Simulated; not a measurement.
# VSe2 monolayer (2H): phonons and vibrational spectra

Wanted: phonon frequencies of VSe2 monolayer (2H) and what follows from them.

Program: an electronic-structure code. Level of theory: DFT LDA, scalar-relativistic, plane waves, PAW. Results are calculated unless marked as measured.

## 1. The starting structure

The cell holds 3 atoms: 1 V and 2 Se. Its edges and angles: a = 3.300 Å, b = 3.300 Å, c = 20.000 Å, α = 90.0°, β = 90.0°, γ = 120.0°. Vacuum lies along c.

## 2. Coarse relaxation

The start is far from rest, so a relaxation with loose tolerances brings it close first.

The program solves this slab on a cell height of its own, 30.5 Å, in place of the one typed.

input.yaml

```yaml
crystal:
  lattice:
    - [3.3, 0.0, 0.0]
    - [-1.65, 2.85788, 0.0]
    - [0.0, 0.0, 20.0]
  atoms:
    - { symbol: V, position: [0.333333, 0.666667, 0.5], spin: 0.84 }
    - { symbol: Se, position: [0.666667, 0.333333, 0.58325] }
    - { symbol: Se, position: [0.666667, 0.333333, 0.41675] }
  periodic: [true, true, false]
kpoints:
  mp_grid: { grid: [9, 9, 1] }
hamiltonian:
  xc: lda
scf:
  occupations: { method: gaussian, width: 0.1 }
output:
  forces: true
  stress: true
  eigenvalues: true
  populations: true
magnetization:
  spin_polarized: true
relax:
  adjacent_minimum: "off"
  f_tol: 0.05
  max_steps: 80
  cell: { stress_2d_tol: 0.02 }
```

The run is started by

```
$ dft run input.yaml --threads 8 --pin off --max-ram 14336MiB --backend cpu --events-out ev --progress --plain --runs-dir out
```

Numbers of over 12 decimals in the logs are rounded to 6 here.

The program printed:

```text
[...]
- [0.0, 0.0, 30.46]
  atoms:
    - { symbol: V, position: [0.333333, 0.666667, 0.328299] }
    - { symbol: Se, position: [0.666667, 0.333333, 0.380227] }
    - { symbol: Se, position: [0.666667, 0.333333, 0.276371] }
--- Löwdin populations: 3 sites ---
  site symbol       q [e]    m [muB]
     0      V     12.4476     0.7219
     1     Se     16.1722    -0.0239
     2     Se     16.1722    -0.0239
  spilling = 0.004620 (of n_electrons = 45.000000)
[key lines of the parts left out:]
SCF converged after 10 iterations
Magnetization: 0.6871 μB (22.8435 up, 22.1565 down)
Free energy (F): -13629.001976 eV
Fermi energy:    -5.674562 eV
P = ½ c Tr σ = -0.0045 N/m
```

The job ended after 27 s (8 threads of AMD EPYC 9R45, shared host; peak memory 0.89 GiB).

The steps of the relaxation:

| step | energy less that of the first step (eV) | largest force component (eV/Å) | volume (Å³) |
| --- | --- | --- | --- |
| 1 | 0.0000 | 1.3330 | 287.27 |
| 2 | -0.0960 | 1.0267 | 284.09 |
| 3 | -0.1750 | 0.1094 | 277.82 |
| 4 | -0.1774 | 0.0127 | 275.57 |
| 5 | -0.1775 | 0.0005 | 275.18 |
| 6* | -0.1769 | 0.0006 | 275.18 |

Relaxation steps marked * repeat the geometry before them on a plane-wave basis chosen anew for their cell, so energy and pressure can jump there.

The run keeps the 12 symmetry operations that it works with, so distortions that break them were not tested.

| cell as run | before | after | change |
| --- | --- | --- | --- |
| a (Å) | 3.300 | 3.230 | -2.1 % |
| b (Å) | 3.300 | 3.230 | -2.1 % |

The atoms that moved most (Å, along periodic axes as changes of fractional coordinates times the final cell, across vacuum about the mean position):

| atom | dx | dy | dz | length |
| --- | --- | --- | --- | --- |
| Se3 | 0.000 | 0.000 | 0.083 | 0.083 |
| Se2 | 0.000 | 0.000 | -0.083 | 0.083 |

Final coordinates:

```xyz
3
Lattice="3.2298 0.0000 0.0000 -1.6149 2.7971 0.0000 0.0000 0.0000 30.4600" Properties=species:S:1:pos:R:3
V     0.0000    1.8647   10.0000
Se    1.6149    0.9324   11.5817
Se    1.6149    0.9324    8.4183
```

This step gave:

- magnetization: 0.6871 μB
- absolute magnetization: 0.7605 μB
- site moments: 0.5659, -0.008305, -0.008305 μB
- gap on the k-mesh: 0 eV
- area per atom: 3.011 Å²

The relaxation ends with a largest force component of 6.3e-4 eV/Å.

## 3. Relaxation

Harmonic phonons are second derivatives at a point where the forces vanish, and they are wanted at zero stress, so atoms and cell are relaxed first.

input.yaml, the sections that differ from step 2:

```yaml
crystal:
  lattice:
    - [3.2298342882, 0.0, 0.0]
    - [-1.6149171441, 2.7971185436, 0.0]
    - [0.0, 0.0, 30.46]
  atoms:
    - { symbol: V, position: [0.3333333333, 0.6666666667, 0.3282994091], spin: 0.62 }
    - { symbol: Se, position: [0.6666666667, 0.3333333333, 0.3802274169] }
    - { symbol: Se, position: [0.6666666667, 0.3333333333, 0.2763714012] }
  periodic: [true, true, false]
kpoints:
  mp_grid: { grid: [15, 15, 1] }
relax:
  adjacent_minimum: "off"
  f_tol: 0.005
  max_steps: 80
  cell: { stress_2d_tol: 0.02 }
# hamiltonian, scf, output, magnetization: as in step 2
```

The program printed:

```text
[...]
Crystal: 3 atoms, lattice volume = 275.183 Å³
Basis set: ecut = 420 eV, 5501 PW (Γ)
Bands: 28, of which v1, the nominal top of the filled ones, is band 23 counted from 1 (22 counted from 0)
Symmetry: 12 space group operations
[...]
k-points: 27 of 225 (time reversal used)
[...]
- [0, 0, 30.46]
  atoms:
    - { symbol: V, position: [0.333333, 0.666667, 0.328299] }
    - { symbol: Se, position: [0.666667, 0.333333, 0.380221] }
    - { symbol: Se, position: [0.666667, 0.333333, 0.276378] }
--- Löwdin populations: 3 sites ---
  site symbol       q [e]    m [muB]
     0      V     12.4470     0.7497
     1     Se     16.1730    -0.0231
     2     Se     16.1730    -0.0231
  spilling = 0.004597 (of n_electrons = 45.000000)
[key lines of the parts left out:]
SCF converged after 10 iterations
Magnetization: 0.7184 μB (22.8592 up, 22.1408 down)
Free energy (F): -13628.998804 eV
Fermi energy:    -5.674869 eV
P = ½ c Tr σ = 0.0064 N/m
```

Run time: 33 s. Hardware: 8 threads; peak memory 1 GiB.

Little changed from the start: no atom moved by 0.005 Å and no cell edge by 0.1 %.

Numbers from this step:

| Quantity | Value |
| --- | --- |
| magnetization | 0.7184 μB |
| absolute magnetization | 0.7916 μB |
| site moments | 0.5864, -0.007895, -0.007895 μB |
| area per atom | 3.013 Å² |

## 4. Tight relaxation

Phonons need a cell at rest on their own settings, so the relaxation is repeated with tight tolerances on forces and stress, using the mesh and the filling of the phonon run that follows.

input.yaml

```yaml
crystal:
  lattice:
    - [3.2309159092, 0.0, 0.0]
    - [-1.6154579546, 2.7980552549, 0.0]
    - [0.0, 0.0, 30.46]
  atoms:
    - { symbol: V, position: [0.3333333333, 0.6666666667, 0.3282994091], spin: 0.65 }
    - { symbol: Se, position: [0.6666666667, 0.3333333333, 0.3802210396] }
    - { symbol: Se, position: [0.6666666667, 0.3333333333, 0.2763777786] }
  periodic: [true, true, false]
kpoints:
  mp_grid: { grid: [18, 18, 1] }
hamiltonian:
  xc: lda
scf:
  occupations: { method: gaussian, width: 0.15 }
output:
  forces: true
  stress: true
  eigenvalues: true
  populations: true
  write_density: true
  write_potential: true
  elf: true
  volumetric_format: npy
magnetization:
  spin_polarized: true
relax:
  adjacent_minimum: "off"
  f_tol: 0.001
  max_steps: 60
  cell: { stress_2d_tol: 0.002 }
```

The program printed:

```text
[...]
Crystal: 3 atoms, lattice volume = 275.367 Å³
Basis set: ecut = 420 eV, 5501 PW (Γ)
Bands: 28, of which v1, the nominal top of the filled ones, is band 23 counted from 1 (22 counted from 0)
Symmetry: 12 space group operations
[...]
k-points: 37 of 324 (time reversal used)
[...]
- [0.0, 0.0, 30.46]
  atoms:
    - { symbol: V, position: [0.333333, 0.666667, 0.328299] }
    - { symbol: Se, position: [0.666667, 0.333333, 0.380174] }
    - { symbol: Se, position: [0.666667, 0.333333, 0.276425] }
--- Löwdin populations: 3 sites ---
  site symbol       q [e]    m [muB]
     0      V     12.4502     0.6051
     1     Se     16.1711    -0.0194
     2     Se     16.1711    -0.0194
  spilling = 0.004614 (of n_electrons = 45.000000)
[key lines of the parts left out:]
SCF converged after 10 iterations
Magnetization: 0.5779 μB (22.7889 up, 22.2111 down)
Free energy (F): -13629.006204 eV
Fermi energy:    -5.672248 eV
P = ½ c Tr σ = -0.0005 N/m
```

Wall time 75 s (8 threads); peak memory 1.1 GiB.

Little changed from the start: no atom moved by 0.005 Å and no cell edge by 0.1 %.

This step gave:

```yaml
magnetization: 0.5779 μB
absolute_magnetization: 0.6385 μB
site_moments: 0.4737, -0.006653, -0.006653 μB
```

Spin density in the ac plane at fractional y = 0.333, with atoms of Se within 0.2 Å of it.

Ten even steps from '0' (-0.40 × 1e-2 e/Å³) to '9' (2.19 × 1e-2 e/Å³), each cell a mean:
```
11111111111111111
11111111111111111
11111111111111111
11111111111111111
11111111111111111
11111111111111111
11111111111111111
11111111111111111
11111111111111111
11111111111111111
11111111111111111
11111111111111111
11111111111111111
11111111111111111
11111111112332111
56787653200000123
68999764210000134
11111110012332100
11111111112221111
11111111111111111
11111111111111111
11111111111111111
11111111111111111
11111111111111111
```
Columns run along a (3.2 Å), rows up along c (30.5 Å). Atoms in or near the plane, at fractional coordinates: Se at (0.67, 0.38), Se at (0.67, 0.28).

Electrostatic potential energy in the ac plane at fractional y = 0.333, with atoms of Se within 0.2 Å of it. With pseudopotentials it is smooth inside the atoms' cores, unlike the true potential.

Ten even steps from '0' (-20 eV) to '9' (0 eV), each cell a mean:
```
99999999999999999
99999999999999999
99999999999999999
99999999999999999
99999999999999999
99999999999999999
99999999999999999
99999999999999999
99999999999999999
99999999999999999
99999999999999999
99999999999999999
99999999999999999
99999999998889999
68888752001221012
55555554333332335
55444555433333345
67888751001221002
99999999988888899
99999999999999999
99999999999999999
99999999999999999
99999999999999999
99999999999999999
```
Columns run along a (3.2 Å; values clipped at the 3rd and 97th percentile), rows up along c (30.5 Å). Atoms in or near the plane, at fractional coordinates: Se at (0.67, 0.38), Se at (0.67, 0.28).

ELF in the ac plane at fractional y = 0.333, with atoms of Se within 0.2 Å of it. It is the smooth field of the valence electrons, not physical close to the nuclei.

Ten even steps from '_' (0.00) to '@' (0.79), each cell a mean:
```
__________________________________
__________________________________
__________________________________
__________________________________
__________________________________
__________________________________
__________________________________
__________________________________
__________________________________
__________________________________
__________________________________
__________________________________
____________________......________
::..______..--++##%%%%@@@@%%%%**==
%%++::..--**%%@@@@%%##****##@@@@@@
==--::..::--++**####********####**
==::::..::--==******************++
%%++::..--**%%@@@@%%**++**##@@@@@@
--..______..==**##%%@@@@@@@@%%##++
__________________..........______
__________________________________
__________________________________
__________________________________
__________________________________
```
Columns run along a (3.2 Å), rows up along c (30.5 Å). Atoms in or near the plane, at fractional coordinates: Se at (0.67, 0.38), Se at (0.67, 0.28).

The largest force component left is 0.078 meV/Å, within the tolerances set.

## 5. Linear response at the zone centre

The zone centre comes first: it holds the modes that light can see, as far as symmetry allows. No field response is asked, since the mesh shows no gap.

input.yaml, the sections that differ from step 4:

```yaml
crystal:
  lattice:
    - [3.2304968808, 0.0, 0.0]
    - [-1.6152484404, 2.7976923656, 0.0]
    - [0.0, 0.0, 30.46]
  atoms:
    - { symbol: V, position: [0.3333333333, 0.6666666667, 0.3282994091], spin: 0.52 }
    - { symbol: Se, position: [0.6666666667, 0.3333333333, 0.3801739302] }
    - { symbol: Se, position: [0.6666666667, 0.3333333333, 0.276424888] }
  periodic: [true, true, false]
output:
  eigenvalues: true
  populations: true
phonons:
  method: dfpt
# kpoints, hamiltonian, scf, magnetization: as in step 4
# relax: removed
```

The program printed:

```text
Warning: crystal.symmetry: narrowed to the stabiliser of the run's FFT grids — unitary ops 12 → 6. A phonons.method: dfpt run fills in the rows of the dynamical matrix that it does not solve by its symmetry operations, which is exact only for operations that map its FFT grids onto themselves: filled in by any other, the frequencies could depend on the order in which like atoms are typed, or, by more than the grids' own error, on where the crystal sits among the grids' points. Excluded: 6 operations. The run can therefore solve more perturbations, solve them on more k-points, or both, and cost more. [rest of the remark cut]
[...]
Crystal: 3 atoms, lattice volume = 275.296 Å³
Basis set: ecut = 420 eV, 5501 PW (Γ), exchange–correlation on 48×48×432 points (8 copies of the dense FFT grid, shifted against one another)
Bands: 28, of which v1, the nominal top of the filled ones, is band 23 counted from 1 (22 counted from 0)
Symmetry: 12 space group operations
[...]
k-points: 37 of 324 (time reversal used)
[...]
Starting moments: Σ|m| = 0.52 μB on 1 of 3 sites
[...]
SCF 1 converged in 14 iterations: F = -13629.006192 eV  dr2 = 2.16e-11
[...]
a single point of the input's cell can leave the moments in the input for a lower state (scf.lower_state_search): this run first made a single point of its cell. This run's own SCFs start from the density of the state that the single point found, with the moments in the input. The single point stayed on the moments in the input.
k-points: 91 of 324 (irreducible under 2 space group operations, time reversal used)
[...]
SCF iter   9: F=-13629.006192 eV  HF=-13629.006192 eV  |F-HF|=7.82e-11  |Δ(HF+E_count)|=  3.64e-12  Δρ=2.77e-8 (↑2.77e-8 ↓2.47e-8)  dr2=5.40e-12  dr2_m=1.25e-14  M=0.578 μB ∫|m|=0.639 μB  ethr=1.00e-12  ⟨swp⟩=6.1  Hψ=20717  notcnv=0
SCF 2 converged in 9 iterations: F = -13629.006192 eV  dr2 = 5.40e-12
DFPT response loops at Γ: preconditioner auto → none (partly filled bands, converged f_vac=0.772); β = 0.30; Broyden in place of MSR1
SCF converged after 9 iterations
Magnetization: 0.5779 μB (22.7889 up, 22.2111 down)
Absolute magnetization: 0.6385 μB (∫|ρ↑−ρ↓|, with the PAW one-centre terms)
[...]
Per-site moments (μB) at R_I (Å): [(0.473665, 1.008342), (-0.00665271, 1.008342), (-0.00665271, 1.008342)]
Free energy (F): -13629.006192 eV
[...]
Internal energy: -13628.977676 eV  (E = F + TS)
E sigma→0 (E₀):  -13628.991934 eV
Entropy (-TS):   -0.028517 eV (-9.506 meV/atom)
Fermi energy:    -5.672265 eV
[...]
--- Band table (eV; the first three rows and the last of 182) ---
  k-point 0 ↑: bands = [... 19 lower, -7.2257, -6.2822, -6.2822, -5.5766, -2.6312, -2.6312, -2.4760, -2.4760, ... 1 higher]
  k-point 1 ↑: bands = [... 19 lower, -7.1978, -6.3442, -6.2857, -5.5855, -2.8157, -2.7114, -2.5958, -2.5565, ... 1 higher]
  k-point 2 ↑: bands = [... 19 lower, -7.1166, -6.5130, -6.3372, -5.6246, -3.1959, -3.1917, -2.7738, -2.5045, ... 1 higher]
  k-point 90 ↓: bands = [... 19 lower, -8.3826, -8.3217, -6.8198, -5.3579, -3.7270, -3.4865, -3.0914, -1.9241, ... 1 higher]
--- Phonons (Γ-DFPT): 6 representative perturbations + reference, on 91 of 324 k-points (Σ response iterations 21) ---
  ASR residual: 5.910e-5 → 0.000e0 eV/Å²; symmetrization residual: 2.241e-5 eV/Å²
  The last average, over the group as it would stand without the narrowing to the FFT grids, took up to 4.061e-6 eV/Å² of the zone centre's force constants
  ASR residual per site (eV/Å²): 5.91e-5 1.11e-5 2.30e-5
  Γ frequencies (cm⁻¹): 0.00 0.00 0.00 125.93 125.93 218.51 294.50 294.50 351.36
  non-analytic LO–TO correction: not included (Born effective charges unavailable; polar crystals: no LO–TO splitting at Γ)
--- Löwdin populations: 3 sites ---
  site symbol       q [e]    m [muB]
     0      V     12.4502     0.6051
     1     Se     16.1711    -0.0194
     2     Se     16.1711    -0.0194
  spilling = 0.004614 (of n_electrons = 45.000000)
```

Elapsed: 3.2 min, on 8 threads; peak memory 3.4 GiB.

This step gave:

```
sum-rule residual before enforcement                    : 5.91e-5 eV/Å²
point group                                             : -6m2
highest optical mode at the zone centre (no LO-TO term) : 351.4 cm⁻¹
lowest optical zone-centre mode                         : 125.9 cm⁻¹
```

Patterns of degenerate modes are one choice out of their space. Modes at Γ, with each element's share of the kinetic energy:

| mode | frequency (cm⁻¹) | symmetry | V % | Se % |
| --- | --- | --- | --- | --- |
| 1 | 0.0 | acoustic | 24 | 76 |
| 2 | 0.0 | acoustic | 24 | 76 |
| 3 | 0.0 | acoustic | 24 | 76 |
| 4 | 125.9 | E'' | 0 | 100 |
| 5 | 125.9 | E'' | 0 | 100 |
| 6 | 218.5 | A1' | 0 | 100 |
| 7 | 294.5 | E' | 76 | 24 |
| 8 | 294.5 | E' | 76 | 24 |
| 9 | 351.4 | A2'' | 76 | 24 |

Displacements in mode 5 (125.9 cm⁻¹), the largest set to 1:
```
V1   0.00  0.00  0.00
Se2  0.00  1.00  0.00
Se3  0.00 -1.00  0.00
```

Displacements in mode 9 (351.4 cm⁻¹), the largest set to 1:
```
V1   0.00  0.00  1.00
Se2  0.00  0.00 -0.32
Se3  0.00  0.00 -0.32
```

Before it was imposed, the acoustic sum rule was missed by 5.9e-5 eV/Å². Small misses are needed for a sound result but don't prove that mesh and cutoff are converged. The lowest optical mode is real, 126 cm⁻¹.

(Part 1 of 2 ends here.)

[Logs are printed without paths, hosts, clocks, repeated set-up lines and the standing remarks that a program may print on its own settings, such as how far it seeks lower states.]

[Hosts, paths, dates, database ids (printed as entryN), source tags and the programs' standing remarks are cut or masked in the printed files.]
